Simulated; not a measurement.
**Vibrations at O_i in Si (Fd-3m)**

Which modes are local to O_i in Si (Fd-3m), and how do they shift with mass?

Method: plane-wave PAW DFT, LDA; finite-displacement force constants among the atoms nearest to a defect, the others at rest.

## (1) The starting structure

The cell holds 217 atoms: 216 Si and 1 O. Its edges and angles: a = 16.206 Å, b = 16.206 Å, c = 16.206 Å, α = 90.0°, β = 90.0°, γ = 90.0°. It derives from Si (space group Fd-3m). Nearest the centre at fractional (0.375, 0.375, 0.375): O217 at 0.31 Å, Si109 at 1.59 Å, Si105 at 1.59 Å, Si106 at 3.03 Å, Si31 at 3.04 Å, Si16 at 3.07 Å, Si108 at 3.08 Å, Si107 at 3.12 Å.

The cell's shortest repeat is 16.2 Å.

## (2) Vibrational modes, charge 0

Displacing only the atoms next to the defect is far cheaper than the whole cell and serves for modes that stay there; each atom costs up to six self-consistent solves.

The 9 atoms nearest to the defect's light atom are displaced in turn, the others stay at rest.

phon.q0/input.yaml reads:

```yaml
crystal:
  lattice:
    - [16.20589151, 0.0, 0.0]
    - [0.0, 16.20589151, 0.0]
    - [0.0, 0.0, 16.20589151]
  atoms:
    - { symbol: Si, position: [-0.00044996776, -0.00046167061, -0.00032460008] }
    - { symbol: Si, position: [-0.00136431022, 0.16582011861, 0.16586408147] }
[... 3 atom lines left out ...]
    - { symbol: Si, position: [0.08161288857, 0.24890714081, 0.24908725481] }
[... 5 atom lines left out ...]
    - { symbol: Si, position: [0.16216652169, 0.16199933719, 0.33127151141] }
[... 3 atom lines left out ...]
    - { symbol: Si, position: [0.24357436067, 0.24432803772, 0.41488424164] }
[... 10 atom lines left out ...]
    - { symbol: Si, position: [0.16363315352, 0.33139889042, 0.16364069468] }
[... 3 atom lines left out ...]
    - { symbol: Si, position: [0.24544008051, 0.41563841118, 0.24590849925] }
[... 3 atom lines left out ...]
    - { symbol: Si, position: [0.16671370915, 0.33314141629, 0.49896858092] }
    - { symbol: Si, position: [0.16672694786, 0.49917442251, 0.33353320672] }
    - { symbol: Si, position: [0.08282529938, 0.41635462622, 0.41648150584] }
[... 1 atom line left out ...]
    - { symbol: Si, position: [0.25075911494, 0.41618425341, 0.58280221381] }
    - { symbol: Si, position: [0.250632523, 0.58303172021, 0.41648882063] }
[... 33 atom lines left out ...]
    - { symbol: Si, position: [0.33068219661, 0.15967335479, 0.15985845119] }
[... 3 atom lines left out ...]
    - { symbol: Si, position: [0.41328850096, 0.24150566474, 0.24132249104] }
[... 3 atom lines left out ...]
    - { symbol: Si, position: [0.3334767819, 0.16789786088, 0.49851420832] }
[... 1 atom line left out ...]
    - { symbol: Si, position: [0.49776635972, 0.16802302877, 0.33308203623] }
    - { symbol: Si, position: [0.41616655705, 0.08323436559, 0.41621553959] }
    - { symbol: Si, position: [0.41696801422, 0.25176938691, 0.58264491924] }
[... 1 atom line left out ...]
    - { symbol: Si, position: [0.58174689205, 0.25202427893, 0.41694934902] }
[... 9 atom lines left out ...]
    - { symbol: Si, position: [0.33364865331, 0.49896195595, 0.16745991073] }
    - { symbol: Si, position: [0.497921079, 0.33285627787, 0.16766138068] }
[... 1 atom line left out ...]
    - { symbol: Si, position: [0.41626685408, 0.41619260142, 0.08315633262] }
    - { symbol: Si, position: [0.41677595876, 0.58302867495, 0.2513074855] }
    - { symbol: Si, position: [0.58181179862, 0.41645773421, 0.25177433464] }
[... 1 atom line left out ...]
    - { symbol: Si, position: [0.31959241085, 0.31693413838, 0.31810026608] }
    - { symbol: Si, position: [0.33403791785, 0.50400302222, 0.50394177212] }
    - { symbol: Si, position: [0.50794198532, 0.33637704566, 0.5085661917] }
    - { symbol: Si, position: [0.50611530865, 0.50690598525, 0.3355597094] }
    - { symbol: Si, position: [0.43312563728, 0.43042037895, 0.43162330997] }
    - { symbol: Si, position: [0.41840656226, 0.58594151049, 0.58616190889] }
    - { symbol: Si, position: [0.58990577084, 0.41909457136, 0.58995226651] }
    - { symbol: Si, position: [0.5883999627, 0.58823642918, 0.41893904333] }
    - { symbol: Si, position: [0.33360208212, 0.33354781166, 0.66700719501] }
[... 15 atom lines left out ...]
    - { symbol: Si, position: [0.33349631612, 0.66699511444, 0.33363117361] }
[... 1 atom line left out ...]
    - { symbol: Si, position: [0.50097052672, 0.66827600871, 0.50102422765] }
[... 45 atom lines left out ...]
    - { symbol: Si, position: [0.66656080614, 0.33370839625, 0.33390130625] }
[... 39 atom lines left out ...]
    - { symbol: O, position: [0.38943942744, 0.36237866947, 0.37306784319] }
  host:
    repeats: [3, 3, 3]
    atoms:
      - { symbol: Si, position: [0.0, 0.0, 0.0] }
      - { symbol: Si, position: [0.0, 0.5, 0.5] }
      # ... 6 more atoms of the perfect host
basis:
  ecutwfc: 420
  xc_grid: 2
hamiltonian:
  xc: lda
kpoints:
  mp_grid: { grid: [1, 1, 1] }
scf:
  occupations: { method: fermi_dirac, width: 0.01 }
  max_iter: 100
output: {}
checkpoint:
  read: "../q0.relax_smeared.run"
  write: "../phon.q0.run"
  compress: false
  write_wavefunctions: false
  write_every: 100000
phonons:
  supercell: [1, 1, 1]
  displaced_sites: [15, 30, 77, 104, 105, 106, 107, 108, 216]
```

The run is started by

```bash
$ dft run input.yaml --threads 4 --pin off --max-ram 14131MiB --backend cpu --events-out ev --progress --plain --runs-dir out
```

Numbers of over 12 decimals in the logs are rounded to 6 here.

The log of the run:

```text
[... repeated set-up lines and file paths are left out, and long positions are rounded to six places ...]
Engine: dft, aarch64-unknown-linux-gnu
Pseudopotentials: kind: paw
Pseudopotential: Si, paw, valence charge 4, recommended cutoff 420 eV (normal), Si.paw
Pseudopotential: O, paw, valence charge 6, recommended cutoff 420 eV (normal), O.paw
Functional definition: SPW92
  exchange = slater_x
  correlation = pw_c
Crystal: 217 atoms, lattice volume = 4256.168 Å³
Basis set: ecut = 420 eV, 83119 PW (Γ), exchange–correlation on 240×240×240 points (8 copies of the dense FFT grid, shifted against one another)
Bands: 652, of which v1, the nominal top of the filled ones, is band 435 counted from 1 (434 counted from 0)
Symmetry: 1 space group operations
k-points: 1
Non-local potential: Si, projectors of the file, l = 0: 2, l = 1: 2, l = 2: 2
Non-local potential: O, projectors of the file, l = 0: 2, l = 1: 2, l = 2: 1
PAW form: soft (Blöchl's): semilocal exchange-correlation on the pseudo side does not see the compensation charge
PAW frozen core: Si, regenerated for the run's functional, and the local potential with it (the file was generated under x = pbe(κ = 0.804, μ = 0.219515), c = pbe(β = 0.066725))
PAW frozen core: O, regenerated for the run's functional, and the local potential with it (the file was generated under x = pbe(κ = 0.804, μ = 0.219515), c = pbe(β = 0.066725))
PAW one-centre angular grid: Si, 110 points (default); XC on 64 Gauss nodes
PAW one-centre angular grid: O, 110 points (default); XC on 64 Gauss nodes
Initial density: read from a saved state, or passed on in memory by an earlier SCF of this step, an earlier step, the calling program or the single point that the run made first
Initial wavefunctions: those read from a saved state, or passed on in memory by an earlier step or the calling program
Functional: x = slater, c = lda
iter 1 solved again at ethr=6.16e-12 eV; its pass at ethr=3.10e-3 eV (dr2=5.36e-8 eV) is discarded
SCF iter   1: F=—  HF=-132020.088388 eV  |F-HF|=—  |Δ(HF+E_count)|=         —  Δρ=9.39e-7  dr2=5.36e-8  ethr=6.16e-12  ⟨swp⟩=3.0  Hψ=1833  notcnv=0
preconditioner: auto → Resta (q_TF=auto, 2.094 Å⁻¹)  ε∞=5.5  [insulator: Δε(μ)=0.532 eV  Ē_g=7.885 eV  σ=0.010 eV  W_gap=1.00  n_scr=690 (ndim 8)  ℏωp=16.8 eV  f_vac=0.000  D(μ)=0.00/eV (n_scr^D=0)  ε∞_Penn≈5.5]
SCF iter   2: F=—  HF=-132020.088388 eV  |F-HF|=—  |Δ(HF+E_count)|=   2.82e-9  Δρ=5.66e-7  dr2=1.96e-8  ethr=6.16e-12  ⟨swp⟩=2.0  Hψ=1072  notcnv=0
SCF iter   3: F=—  HF=-132020.088388 eV  |F-HF|=—  |Δ(HF+E_count)|=   1.05e-9  Δρ=4.09e-7  dr2=7.65e-9  ethr=2.25e-12  ⟨swp⟩=2.0  Hψ=1084  notcnv=0
SCF iter   4: F=—  HF=-132020.088388 eV  |F-HF|=—  |Δ(HF+E_count)|=   1.34e-9  Δρ=7.30e-8  dr2=2.79e-10  ethr=1.00e-12  ⟨swp⟩=2.0  Hψ=1084  notcnv=0
SCF iter   5: F=-132020.088388 eV  HF=-132020.088388 eV  |F-HF|=5.82e-11  |Δ(HF+E_count)|=  1.16e-10  Δρ=2.10e-8  dr2=2.82e-11  ethr=1.00e-12  ⟨swp⟩=5.0  Hψ=2006  notcnv=0
SCF 1 converged in 5 iterations: F = -132020.088388 eV  dr2 = 2.82e-11
[...]
SCF 2 converged in 8 iterations: F = -132020.088345 eV  dr2 = 2.49e-12
[...]
SCF 3 converged in 4 iterations: F = -132020.088346 eV  dr2 = 1.51e-12
[...]
SCF 4 converged in 8 iterations: F = -132020.088345 eV  dr2 = 2.16e-12
[...]
SCF 5 converged in 4 iterations: F = -132020.088348 eV  dr2 = 1.55e-12
[...]
SCF 6 converged in 8 iterations: F = -132020.088338 eV  dr2 = 2.76e-12
[...]
SCF 7 converged in 4 iterations: F = -132020.088345 eV  dr2 = 1.47e-12
[...]
SCF 8 converged in 8 iterations: F = -132020.088345 eV  dr2 = 2.50e-12
[...]
SCF 9 converged in 4 iterations: F = -132020.088347 eV  dr2 = 1.45e-12
[...]
SCF 10 converged in 8 iterations: F = -132020.088345 eV  dr2 = 2.73e-12
[...]
SCF 11 converged in 4 iterations: F = -132020.088338 eV  dr2 = 1.32e-12
[...]
SCF 12 converged in 8 iterations: F = -132020.088344 eV  dr2 = 2.29e-12
[...]
SCF 13 converged in 4 iterations: F = -132020.088350 eV  dr2 = 1.45e-12
[...]
SCF 14 converged in 8 iterations: F = -132020.088319 eV  dr2 = 4.17e-12
[...]
SCF 51 converged in 4 iterations: F = -132020.088343 eV  dr2 = 9.42e-13
[...]
SCF 52 converged in 8 iterations: F = -132020.088337 eV  dr2 = 2.57e-12
[...]
SCF 53 converged in 4 iterations: F = -132020.088348 eV  dr2 = 1.48e-12
[...]
SCF 54 converged in 8 iterations: F = -132020.088348 eV  dr2 = 2.02e-12
[...]
SCF 55 converged in 4 iterations: F = -132020.088341 eV  dr2 = 9.16e-13
SCF converged after 5 iterations
Free energy (F): -132020.088388 eV
Harris-Foulkes:  -132020.088388 eV  (|F-HF|=5.82e-11)
Internal energy: -132020.088388 eV  (E = F + TS)
E sigma→0 (E₀):  -132020.088388 eV
Fermi energy:    6.505246 eV
--- Per-component energies (eV) ---
  E_band       = 943.307864
  E_kinetic    = 9000.350670
  E_local      = -6727.840139  (includes V_loc(G=0)·N_el)
  E_nonlocal   = 5911.200998
  E_hartree    = 1872.173372
  E_xc         = -11941.961761
  E_vxc        = -10313.699098  (∫ρ·V_xc dr)
  E_paw        = -105167.583024  (= ΣΔE_a)
  E_vpaw       = -671.055086  (= ΣTr[D̂ρ^β])
  E_aug_tail   = 0.003801  (compensation charges beyond the density's cutoff)
  E_ewald      = -24984.744662
  E_core_change = 18.312358  (= ΣΔE_core)
  E_smearing   = -0.000000  (= −TS)
  E_closure    = -0.000000  (closes the sum)
  Σ components = -132020.088388   (vs F -132020.088388, Δ=0.00e0)
--- Forces (eV/Å), atoms counted from 1 ---
  atom   1  Si    -0.00010783    -0.00047087    -0.00016313
  atom   2  Si    -0.00074680     0.00022022     0.00025885
  [... 13 atoms left out ...]
  atom  16  Si    -0.00022963    -0.00061515    -0.00140080
  [... 14 atoms left out ...]
  atom  31  Si    -0.00045851     0.00132865    -0.00118965
  [... 46 atoms left out ...]
  atom  78  Si    -0.00168286     0.00079084     0.00053521
  [... 9 atoms left out ...]
  atom  88  Si    -0.00164980    -0.00052832    -0.00043278
  [... 16 atoms left out ...]
  atom 105  Si     0.00268176    -0.00346250     0.00055731
  atom 106  Si     0.00237234     0.00061282     0.00255306
  atom 107  Si     0.00080102    -0.00210511     0.00151426
  atom 108  Si     0.00085300    -0.00113614     0.00317207
  atom 109  Si     0.00110739     0.00388906    -0.00250113
  [... 107 atoms left out ...]
  atom 217  O     -0.00285588     0.00077176    -0.00019068
  max |Σ_I F_I| component: 2.69e-6 eV/Å
--- Band table (eV) ---
  k-point 0: bands = ["-14.1539", "-5.8304", "-5.4004", "-5.3524", [... 644 left out ...] "10.3242", "10.3364", "10.3381", "10.3396"]
--- Phonons: 54 displaced members + reference (amplitude 0.0025 Å, Σ member SCF iterations 324) ---
  symmetry images taken by strict's conditions (phonons.symmetry_images: auto; settled by no image being taken that strict refuses)
  force constants formed among 9 of 217 sites (Si 15, Si 30, Si 77, Si 104, Si 105, Si 106, Si 107, Si 108, O 216); the other 208 at rest. The modes move the named sites alone.
  the frequencies, the zero-point energy and the sums are of the block with the acoustic sum rule laid on its rows. Row sums over every site: 2.1e-4 eV/Å² at the most
  transpose residual: 1.1e-4 eV/Å²
  largest component of a force at the reference: 3.9e-3 eV/Å on a named site, 4.5e-3 eV/Å on a site at rest
  frequencies among the named sites at Γ of the cell (cm⁻¹): 82.55 116.57 177.06 197.57 197.62 202.48 210.73 342.62 344.49 356.63 357.37 361.81 362.36 364.89 369.55 371.94 379.39 380.52 381.50 386.58 394.37 491.43 491.92 496.02 496.46 605.81 1107.61
  unstable modes among the named sites: 0
  frequencies as built, with no sum rule (cm⁻¹): 82.54 116.56 177.05 197.57 197.62 202.48 210.72 342.62 344.49 356.63 357.37 361.81 362.36 364.89 369.55 371.94 379.39 380.51 381.50 386.58 394.37 491.43 491.92 496.02 496.46 605.80 1107.61
  zero-point energy: 0.621646 eV/cell   skipped modes (ω ≤ 0): 0
  not written: the harmonic force-constant file, the file of eigenvectors (these modes' are written with the force constants), the density of states and the dispersion, which are of every site
```

Elapsed: 2 h, on 4 threads of Arm Neoverse N1, shared host; peak memory 6.7 GiB.

Frequencies (cm⁻¹): 83, 117, 177, 198, 198, 202, 211, 343, 344, 357, 357, 362, 362, 365, 370, 372, 379, 381, 382, 387, 394, 491, 492, 496, 496, 606, 1108.

The highest modes, neighbours within 0.3 cm⁻¹ together, with the atoms that hold the largest share of the mass-weighted motion:

```
mode (cm⁻¹)  modes   mostly on  share
       1108      1        O217   0.80
        606      1  2 Si atoms   0.94
        496      1  4 Si atoms   0.95
        496      1  5 Si atoms   0.96
        492      1  6 Si atoms   0.98
        491      1  7 Si atoms   1.00
        394      1  8 Si atoms   0.99
        387      1  2 Si atoms   0.96
        382      1  6 Si atoms   0.97
        381      1  4 Si atoms   0.96
        379      1  4 Si atoms   0.96
        372      1  6 Si atoms   0.99
```

Displacements in the mode at 1108 cm⁻¹, the longest set to 1:

```csv
atom,x,y,z
O217,-0.58,-0.58,-0.58
Si105,0.19,0.12,0.14
Si109,0.11,0.18,0.15
```

The same force constants with one atom's mass changed (harmonic; one of equivalent atoms and modes; a selection: the three modes with most weight on each atom were tried, and rows pass where the shift fits the atom's share).

```csv
atom,mass (u),new mass (u),mode (cm⁻¹),with the new mass (cm⁻¹),old over new
O217,15.999,17.999,1108,1057,1.048
O217,15.999,17.999,117,111,1.047
O217,15.999,17.999,83,78,1.055
Si105,28.085,29.974,606,597,1.015
Si105,28.085,29.974,492,484,1.016
```

## (3) Outcome

| Item | Value |
| --- | --- |
| atoms displaced | 9 |
| highest modes | 1108, 606, 496, 496 cm⁻¹ |
| highest mode lies on | O217, share 0.80 |

The highest mode among the displaced atoms lies at 1108 cm⁻¹, with a share of 0.80 on O217. More than 3 % above the host's highest zone-centre mode (514 cm⁻¹, from a linear-response run of the host's unit cell, which may be at another functional or a lower cutoff, so it is good to some per cent) lie 1108 cm⁻¹ (O217), 606 cm⁻¹ (2 Si atoms). A mode above the host's spectrum can't spread into the crystal, and holding atoms can only lower the highest mode, so that one is local unless the host has higher modes off the zone centre. In the relaxed cell the nearest neighbours of O217 are Si105 at 1.62 Å, Si109 at 1.62 Å and Si78 at 2.92 Å. Limits: harmonic modes at zero temperature, the far atoms held, one cell of 217 atoms sampled at the zone centre, and LDA's own bond lengths, which move frequencies by a few per cent.

[Logs are printed without paths, hosts, clocks, repeated set-up lines and the standing remarks that a program may print on its own settings, such as how far it seeks lower states.]

[Hosts, paths, dates, database ids (printed as entryN), source tags and the programs' standing remarks are cut or masked in the printed files.]

[For some hosts the program warned that the k-mesh of the response run may be too coarse for force constants and the static dielectric constant; such warnings are not shown here.]
